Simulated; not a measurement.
# Simulated STM of Zr(0001)-(2x2)-Au, hcp site, part 2 of 4

Aim: Tersoff-Hamann images and vacuum spectra of Zr(0001)-(2x2)-Au, hcp site.

Plane-wave DFT, PBE-D3(BJ), built-in PAW (the session's first sound run).

So far, work function, upper face (eV): step 2 (relaxing the slab) 4.18.

## (3) Band densities for the images

This step: plane-wave DFT, PBE-D3(BJ), built-in PAW; Tersoff-Hamann images.

In the Tersoff-Hamann model the current follows the density of the states between the Fermi level and the bias, at the tip's place. That density is a faint tail, so the mesh is dense, empty bands are added and converged tightly, and narrow windows give the spectrum.

The input, input.yaml:

```yaml
crystal:
  lattice:
    - [6.46, 0.0, 0.0]
    - [3.23, 5.5945241084, 0.0]
    - [0.0, 0.0, 27.2834993265]
  atoms:
    - { symbol: Zr, position: [0.3333333333, 0.3333333333, 0.3115436146] }
    - { symbol: Zr, position: [0.3333333333, 0.8333333333, 0.3115436146] }
    - { symbol: Zr, position: [0.8333333333, 0.3333333333, 0.3115436146] }
    - { symbol: Zr, position: [0.8333333333, 0.8333333333, 0.3115436146] }
    - { symbol: Zr, position: [0.0, 0.0, 0.4058385205] }
    - { symbol: Zr, position: [0.0, 0.5, 0.4058385205] }
    - { symbol: Zr, position: [0.5, 0.0, 0.4058385205] }
    - { symbol: Zr, position: [0.5, 0.5, 0.4058385205] }
    - { symbol: Zr, position: [0.3333333333, 0.3333333333, 0.5011613191] }
    - { symbol: Zr, position: [0.3291805939, 0.835409703, 0.5007065728] }
    - { symbol: Zr, position: [0.835409703, 0.3291805939, 0.5007065728] }
    - { symbol: Zr, position: [0.835409703, 0.835409703, 0.5007065728] }
    - { symbol: Zr, position: [0.0, 0.0, 0.59208887] }
    - { symbol: Zr, position: [-0.0062820938, 0.5031410469, 0.5906801151] }
    - { symbol: Zr, position: [0.5031410469, -0.0062820938, 0.5906801151] }
    - { symbol: Zr, position: [0.5031410469, 0.5031410469, 0.5906801151] }
    - { symbol: Au, position: [0.3333333333, 0.3333333333, 0.6656091665] }
kpoints:
  mp_grid: { grid: [12, 12, 1] }
hamiltonian:
  xc: pbe
  dispersion: d3bj
scf:
  occupations: { method: fermi_dirac, width: 0.05 }
  convergence: { dr2_threshold: 1.0e-09 }
  n_extra_bands: 33
efield:
  axis: 3
  dipole_correction: true
  ramp_position: 0.97
  ramp_width: 0.06
output:
  band_densities:
    - { e_range: [-0.3, 0] }
    - { e_range: [-1.0, 0] }
    - { e_range: [-2.0, 0] }
    - { e_range: [0, 0.3] }
    - { e_range: [0, 1.0] }
    - { e_range: [0, 2.0] }
    - { e_range: [-2.0, -1.8] }
    - { e_range: [-1.8, -1.6] }
    - { e_range: [-1.6, -1.4] }
    - { e_range: [-1.4, -1.2] }
    - { e_range: [-1.2, -1.0] }
    - { e_range: [-1.0, -0.8] }
    - { e_range: [-0.8, -0.6] }
    - { e_range: [-0.6, -0.4] }
    - { e_range: [-0.4, -0.2] }
    - { e_range: [-0.2, 0.0] }
    - { e_range: [0.0, 0.2] }
    - { e_range: [0.2, 0.4] }
    - { e_range: [0.4, 0.6] }
    - { e_range: [0.6, 0.8] }
    - { e_range: [0.8, 1.0] }
    - { e_range: [1.0, 1.2] }
    - { e_range: [1.2, 1.4] }
    - { e_range: [1.4, 1.6] }
    - { e_range: [1.6, 1.8] }
    - { e_range: [1.8, 2.0] }
  band_residual_tolerance: 0.0001
  dos: { projected: true, e_range: [-5, 4] }
  write_potential: true
  write_density: true
  volumetric_format: npy
```

Run with:

```bash
dft run input.yaml --threads 4 --pin off --max-ram 12288MiB --backend cpu --events-out ev --progress --plain --runs-dir out
```

Numbers of over 12 decimals in the logs are rounded to 6 here.

Log:

```text
[...]
Crystal: 17 atoms, lattice volume = 986.043 Å³
Basis set: ecut = 420 eV, 19315 PW (Γ)
Bands: 139, of which v1, the nominal top of the filled ones, is band 106 counted from 1 (105 counted from 0)
Symmetry: 6 space group operations
[...]
k-points: 19 of 144 (time reversal used)
[...]
SCF iter   1: F=—  HF=-80091.272320 eV  |F-HF|=—  |Δ(HF+E_count)|=         —  Δρ=5.28e-3  dr2=3.46e0  ethr=1.77e-3  p=-0.006 e·Å  D=-1.03e-3 V/Å  ΔV_dip=0.03 eV  dr2_dipole=3.86e-2  V_vac-E_F(+/−)=4.17/4.14 eV  ⟨swp⟩=9.5  Hψ=12095  notcnv=0  defer=22
[...]
SCF iter  11: F=-80091.183183 eV  HF=-80091.183183 eV  |F-HF|=1.46e-11  |Δ(HF+E_count)|=  8.88e-10  Δρ=1.07e-7  dr2=3.31e-10  ethr=1.00e-12  p=0.005 e·Å  D=8.80e-4 V/Å  ΔV_dip=-0.02 eV  dr2_dipole=2.68e-11  V_vac-E_F(+/−)=4.18/4.21 eV  ⟨swp⟩=24.8  Hψ=9142  notcnv=0
SCF 1 converged in 11 iterations: F = -80091.183183 eV  dr2 = 3.31e-10
[...]
NSCF: frozen V_eff on 19 k-points
efield: sawtooth ramp at fractional position 0.9700 (kept from the solve that this one continues, or follows in the run), width 0.0600; the density the first Hamiltonian is built on has a dipole p = 0.005 e·Å; the dipole correction subtracts the counter field D = 8.80e-4 V/Å, which shifts the + side's vacuum level by -0.02 eV against the − side's; the planar-averaged density in the ramp window peaks in size at 1.5e-6 e/Å³
WARN: The output density's exchange-correlation potential varies sharply where the density is thin. Do not read a vacuum level from v_tot or v_xc, or from such a field of the output density. On a cell that repeats whose density bears no net charge and no dipole along the vacuum's axis use v_es (v_loc + v_h of the components); under efield.dipole_correction with no amplitude use v_es + v_field, which holds any externa [...]
SCF converged after 11 iterations
Free energy (F): -80091.183183 eV
[...]
Internal energy: -80090.957493 eV  (E = F + TS)
E sigma→0 (E₀):  -80091.070338 eV
Entropy (-TS):   -0.225690 eV (-13.276 meV/atom)
Fermi energy:    3.190334 eV
Dipole field:    D = 0.000877 V/Å  (p = 0.004778 e·Å, saw-weighted, corrected)
Work function:   Φ+ = 4.1821 eV   Φ− = 4.2060 eV
[...]
--- Band table (eV; the first three rows and the last of 19) ---
  k-point 0: bands = [... 102 lower, 3.3007, 3.6879, 3.8320, 3.8422, 3.8422, 3.9563, 3.9643, 3.9643, ... 29 higher]
  k-point 1: bands = [... 102 lower, 3.3012, 3.6378, 3.7391, 3.7711, 3.7933, 3.8582, 3.9207, 3.9609, ... 29 higher]
  k-point 2: bands = [... 102 lower, 3.2800, 3.5145, 3.5484, 3.6185, 3.6370, 3.6900, 3.7792, 3.8253, ... 29 higher]
  k-point 18: bands = [... 102 lower, 2.6685, 2.7340, 2.7422, 2.7729, 2.7793, 3.2086, 3.2487, 3.2781, ... 29 higher]
--- Band densities, each state counted as filled ---
  window                                       electrons  max residual (eV)  cut levels
  e_range: [-0.3, 0]                            7.847222             2.4e-6           0
  e_range: [-1, 0]                             23.319444             2.4e-6           0
  e_range: [-2, 0]                             42.152778             2.4e-6           0
  e_range: [0, 0.3]                             7.833333             1.4e-5           0
  e_range: [0, 1]                              29.194444             3.3e-5           0
  e_range: [0, 2]                              53.847222             6.3e-6           0
  e_range: [-2, -1.8]                           4.472222             2.4e-6           0
  e_range: [-1.8, -1.6]                         3.402778             2.4e-6           0
  e_range: [-1.6, -1.4]                         3.041667             2.2e-6           0
  e_range: [-1.4, -1.2]                         3.500000             2.4e-6           0
  e_range: [-1.2, -1]                           4.416667             2.2e-6           0
  e_range: [-1, -0.8]                           5.819444             2.1e-6           0
  e_range: [-0.8, -0.6]                         5.736111             2.2e-6           0
  e_range: [-0.6, -0.4]                         2.416667             2.4e-6           0
  e_range: [-0.4, -0.2]                         3.416667             2.4e-6           0
  e_range: [-0.2, 0]                            5.930556             2.4e-6           0
  e_range: [0, 0.2]                             5.041667             1.4e-5           0
  e_range: [0.2, 0.4]                           6.041667             1.5e-5           0
  e_range: [0.4, 0.6]                           5.138889             3.3e-5           0
  e_range: [0.6, 0.8]                           5.611111             2.9e-5           0
  e_range: [0.8, 1]                             7.361111             2.6e-5           0
  e_range: [1, 1.2]                             5.291667             3.2e-5           0
  e_range: [1.2, 1.4]                           5.583333             3.2e-5           0
  e_range: [1.4, 1.6]                           4.430556             3.8e-6           0
  e_range: [1.6, 1.8]                           6.611111             2.6e-6           0
  e_range: [1.8, 2]                             2.736111             2.8e-6           0
```

Wall time 87 s (4 threads of Intel Xeon Platinum 8559C (Emerald Rapids), shared host); peak memory 4.8 GiB; 5.7 min of CPU time.

This step gave:

```
energy at zero smearing        : -80091.0703 eV
work function, lower face      : 4.206 eV
dipole along the normal        : 0.004778 e·Å
decay constant at -0.3 V       : 1.146 Å⁻¹
decay constant at -1 V         : 1.173 Å⁻¹
decay constant at -2 V         : 1.210 Å⁻¹
decay constant at +0.3 V       : 1.075 Å⁻¹
decay constant at +1 V         : 1.035 Å⁻¹
decay constant at +2 V         : 0.9653 Å⁻¹
step between the vacuum levels : -0.02392 eV
```

Tip height over the top atom over a1 and a2. Constant current at the density 6.593e-05 e/Å^3, sample bias +1 V.

Ten even steps from '_' (2.81 Å) to '@' (3.99 Å):
```
______....::--====++++++++++++====--::....____
________....::----======++======----::....____
............::::::------====------::::::......
............::::::::::::------::::::::::::....
::::----::::::::::::::::::::::::::::::::::::::
--========------::::::::..........::::::::----
====++++++++====----::::............::::----==
++++********++++====--::::..........::::--====
++****########****++==----::........::----==++
****######%%######**++====--::......::--====++
**####%%%%%%%%%%%%##**++++==--::....::--==++++
**##%%%%%%@@@@@@%%%%##**++==--::::::::::--==++
**##%%%%@@@@@@@@@@%%%%##**++==--::::::::--==++
**####%%@@@@@@@@@@@@%%%%##**++==--::::::--==++
++**##%%@@@@@@@@@@@@@@%%%%##**==--::::::::--==
==**##%%%%@@@@@@@@@@@@@@%%##**++==--::::::--==
==++**##%%%%@@@@@@@@@@@@%%####++==--::::::::--
--==++**##%%%%@@@@@@@@@@%%%%##**++--::......::
::--==++**##%%%%@@@@@@%%%%####**++==::........
..::--==++**##%%%%%%%%%%%%####**++==--....__..
__..::--==++**######%%%%####****++==--....____
____..::--==++****########****++====::....____
______..::--====++**********++++==--::....____
```
Columns: a1 from 0 to 0.978; rows upwards: a2 from 0 to 0.978.

Tip height over the top atom over a1 and a2. Constant current at the density 2.841e-04 e/Å^3, sample bias +2 V.

Ten even steps from '0' (2.70 Å) to '9' (4.06 Å):
```
00001234455555544321000
00001122344444443221100
00001111223333332211110
11111111112222222111111
22322221111111111111122
33444332211000000011223
44555544322100000012234
55666655443210000012344
56677776654321000012345
66778877765432100012345
67788888876543210012345
67889999887654321012345
67889999998765432112345
57789999999876542111245
56789999999887643211234
46788999999987654211124
45678999999987754321123
34567899999988765321112
23456788999988765421111
12345678888887765421000
01234567778877665431000
00123456677776654321000
00012344556666554321000
```
Columns: a1 from 0 to 0.978; rows upwards: a2 from 0 to 0.978.

Tip height over the top atom over a1 and a2. Constant current at the density 7.796e-06 e/Å^3, sample bias -0.3 V.

Ten even steps from '0' (3.26 Å) to '9' (3.71 Å):
```
11223344455555544433221
22222233344444443332222
22222222233333333222222
33333222222222222222223
33333332221111111122233
44444443221100000112234
45555554332100000012334
55666665443210000012344
56677776654321000012345
56778887765432100012345
67788888876543210012345
67789999887654321112345
67889999998765432112345
56789999999876543222345
56789999999887643222234
56788999999987654322234
45678999999988765432234
34677899999988765432223
34567788999988765433223
23456778888887765433222
22345667778777665433222
12234456667776655433221
11223345556665554433221
```
Columns: a1 from 0 to 0.978; rows upwards: a2 from 0 to 0.978.

Tip height over the top atom over a1 and a2. Constant current at the density 1.820e-05 e/Å^3, sample bias -1 V.

Ten even steps from '_' (3.22 Å) to '@' (3.77 Å):
```
......::::------======++++======------::::....
........::::::----------------------::::::....
::::::::::::::::::::::::::::::::::::::::::::::
::::::::::::::::::::..............::::::::::::
------------::::::....................::::::--
----======------::::....__________....::::----
======++++====----::....____________....::----
==++++++++++++++==--::....__________....::--==
++++************++==--::....________....::--==
++****##########**++==--::....______....::--==
++**####%%%%%%%%##****++--::....____....::--++
++**##%%%%@@@@%%%%####**++--::..........::--++
++**##%%%%@@@@@@@@%%%%##**==--::........::--==
++**##%%@@@@@@@@@@@@%%##**++==--::::..::::--==
==**##%%%%@@@@@@@@@@@@%%##**++==--::::::::--==
==++**##%%@@@@@@@@@@@@%%%%##**++----::::::----
--==**##%%%%@@@@@@@@@@@@%%##**++==--::::::::--
--==++**##%%%%@@@@@@@@@@%%##**++==----::::::--
::--==++**##%%%%%%@@%%%%%%##**++++==--::::::::
::::--==++**####%%%%%%%%####**++++==--::::..::
..::::--==++****##########****++====--::::....
....::::--====++************++++==----::::....
......::::----====++++++++++++====----::::....
```
Columns: a1 from 0 to 0.978; rows upwards: a2 from 0 to 0.978.

Density over a1 and a2. Constant height 3.5 Å over the top atom, sample bias -0.3 V.

Ten even steps from '0' (0.48 × 1e-5 e/Å³) to '9' (1.31 × 1e-5 e/Å³):
```
11111222333333332221111
11111112222222222211111
11111111111111111111111
11111111111111111111111
22222211110000000011112
22333222110000000001122
33343332211000000001122
34444443321100000001123
34556555432110000001123
45566766543211000001123
45677777654321100001123
45678888876432110001123
45678999887643211001123
45678999998754321111123
34678999998865432111123
34568899999876532211122
23567899999876543211112
23456788999877543221112
12345678888876643321111
12234566777776544321111
11223455666665543321111
11122334455555443221111
11111223344444333221111
```
Columns: a1 from 0 to 0.978; rows upwards: a2 from 0 to 0.978.

The local density of states 4 A over the top atom by energy, zero at the Fermi level; values in e/(Å³ eV):

```tsv
energy (eV)	mean over the cell	over Au (atom 17)
-1.90	3.5e-6	1.3e-5
-1.70	4.1e-6	1.7e-5
-1.50	1.4e-6	4.4e-6
-1.30	1.2e-6	4.3e-6
-1.10	2.0e-6	4.8e-6
-0.90	4.1e-6	6.5e-6
-0.70	8.2e-6	1.9e-5
-0.50	1.7e-6	3.7e-6
-0.30	4.4e-6	5.8e-6
-0.10	9.8e-6	1.5e-5
0.10	1.5e-5	3.2e-5
0.30	1.3e-5	3.4e-5
0.50	1.3e-5	3.4e-5
0.70	3.7e-5	1.1e-4
0.90	3.9e-5	1.1e-4
1.10	4.7e-5	1.3e-4
1.30	7.5e-5	2.3e-4
1.50	7.8e-5	2.4e-4
1.70	1.0e-4	3.3e-4
1.90	1.2e-4	3.6e-4
```

States from -1 to 0 eV. Table of planar mean of the window's density by height over the top atom:

```tsv
height over the top atom (Å)	planar mean of the window's density (e/Å³)
1.50	0.00165
1.75	9.7e-4
2.00	5.6e-4
2.25	3.2e-4
2.50	1.8e-4
2.75	1.0e-4
3.00	5.8e-5
3.25	3.3e-5
3.50	1.8e-5
3.75	1.0e-5
4.00	5.6e-6
4.25	3.1e-6
4.50	1.7e-6
4.75	9.6e-7
5.00	5.3e-7
5.25	3.0e-7
5.50	1.6e-7
5.75	9.1e-8
6.00	5.1e-8
6.25	2.8e-8
6.50	1.6e-8
6.75	8.9e-9
7.00	5.0e-9
7.25	2.9e-9
```

Projected DOS per atom over height of the atomic layer and energy from the Fermi level. Layers: Zr4 Zr4 Zr4 Zr4 Au from below.

Ten even steps from '_' (0.0 states/eV) to '@' (12.0 states/eV), each cell a mean:
```
__________
........__
__......__
........__
........__
::..__..__
..____..__
..________
....______
........__
..________
__________
__......__
__....____
__....____
__________
__________
__________
________::
________@@
________@@
________::
```
Columns: height of the atomic layer (Å) from 8.5 to 18.2 (not evenly spaced); rows upwards: energy from the Fermi level (eV) from -4.97 to 2.1.

Band density in the ca plane at fractional y = 0.329, with atoms of Zr and Au within 0.2 Å of it.

Ten steps, logarithmic in the rise over the least value, from '0' (0.000 Å⁻³) to '9' (0.058 Å⁻³), each cell a mean:
```
97665677777777766677887654321100000000000000
98655577777889975667777654321000000000000000
98755577877788975667777654321000000000000000
98655577777889975667777654321000000000000000
97665677777778766677777654321100000000000000
76666677777766656677887654332100000000000000
76667766666665555678887654432110000000000000
76667776667766556677776555543210000000000000
87666677777777766677665345654210000000000000
98665567777888876677653577765310000000000000
98765567788889987777642798775310000000000000
98765567788888987777642798775310000000000000
98665567777888976677652587765310000000000000
87666677777777766677664345654210000000000000
76667776667766556677776555543210000000000000
66667766666665555678887654432110000000000000
76666677777766656677887654332100000000000000
```
Columns run along c (16.0 Å, from fractional 0.34 to 0.92 of the cell), rows up along a (6.5 Å). Atoms in or near the plane, at fractional coordinates: Zr at (0.50, 0.33), Zr at (0.50, 0.84), Au at (0.67, 0.33).

Band density in the ca plane at fractional y = 0.329, with atoms of Zr and Au within 0.2 Å of it.

Ten steps, logarithmic in the rise over the least value, from '0' (0.00 Å⁻³) to '9' (0.14 Å⁻³), each cell a mean:
```
88778888777899877777877654321100000000000000
99888888888899987777877654321000000000000000
99888888888899987777877654321000000000000000
99888888888899987777877654321000000000000000
98788888877899877777877654321100000000000000
77777887777777777778887654322100000000000000
76667887777777777778887654432110000000000000
76677887777777777778876555543210000000000000
87777887777788877777764345654310000000000000
98888888888899987777652577765321000000000000
99888888888999987777643798775421000000000000
99888888888999997777643798775421000000000000
98888888888899987777642577765321000000000000
87778888777888877777754346654310000000000000
76677887777777777778776545543210000000000000
76667887777777777778887654432110000000000000
77777887777777777778887654332100000000000000
```
Columns run along c (16.0 Å, from fractional 0.34 to 0.92 of the cell), rows up along a (6.5 Å). Atoms in or near the plane, at fractional coordinates: Zr at (0.50, 0.33), Zr at (0.50, 0.84), Au at (0.67, 0.33).

Band density in the ca plane at fractional y = 0.329, with atoms of Zr and Au within 0.2 Å of it.

Values in Å⁻³, 9 rows by 16 columns, each cell a mean:
```
0.14 0.12 0.11 0.09 0.19 0.14 0.11 0.10 0.04 0.01 0.00 0.00 0.00 0.00 0.00 0.00
0.16 0.13 0.12 0.12 0.22 0.19 0.12 0.10 0.04 0.01 0.00 0.00 0.00 0.00 0.00 0.00
0.12 0.11 0.10 0.08 0.15 0.11 0.11 0.10 0.04 0.01 0.00 0.00 0.00 0.00 0.00 0.00
0.08 0.09 0.11 0.07 0.08 0.09 0.09 0.11 0.04 0.01 0.01 0.00 0.00 0.00 0.00 0.00
0.11 0.10 0.10 0.08 0.13 0.10 0.10 0.07 0.02 0.04 0.02 0.00 0.00 0.00 0.00 0.00
0.16 0.13 0.12 0.12 0.22 0.19 0.12 0.05 0.09 0.14 0.04 0.00 0.00 0.00 0.00 0.00
0.15 0.12 0.11 0.11 0.21 0.16 0.12 0.05 0.06 0.10 0.04 0.00 0.00 0.00 0.00 0.00
0.09 0.09 0.10 0.08 0.10 0.09 0.10 0.08 0.02 0.03 0.01 0.00 0.00 0.00 0.00 0.00
0.09 0.09 0.11 0.08 0.09 0.09 0.09 0.11 0.04 0.01 0.00 0.00 0.00 0.00 0.00 0.00
```
Columns run along c (16.0 Å, from fractional 0.34 to 0.92 of the cell), rows up along a (6.5 Å). Atoms in or near the plane, at fractional coordinates: Zr at (0.50, 0.33), Zr at (0.50, 0.84), Au at (0.67, 0.33).

By hand: a state at energy E under a flat barrier decays with κ = 0.512 √(barrier in eV) Å⁻¹. For the window at +0.3 V the mean barrier is 4.18 − (+0.15) = 4.03 eV, so κ = 1.03 Å⁻¹ for states at the zone centre; the fit gives 1.08 Å⁻¹. It is larger, as for states with momentum along the surface, which decay faster.

Over the biases and setpoints the corrugation runs from 0.45 to 1.4 Å.

(Continued in part 3 of 4.)

[Logs are printed without paths, hosts, clocks, repeated set-up lines and the standing remarks that a program may print on its own settings, such as how far it seeks lower states.]

[Hosts, paths, dates, database ids (printed as entryN), source tags and the programs' standing remarks are cut or masked in the printed files.]
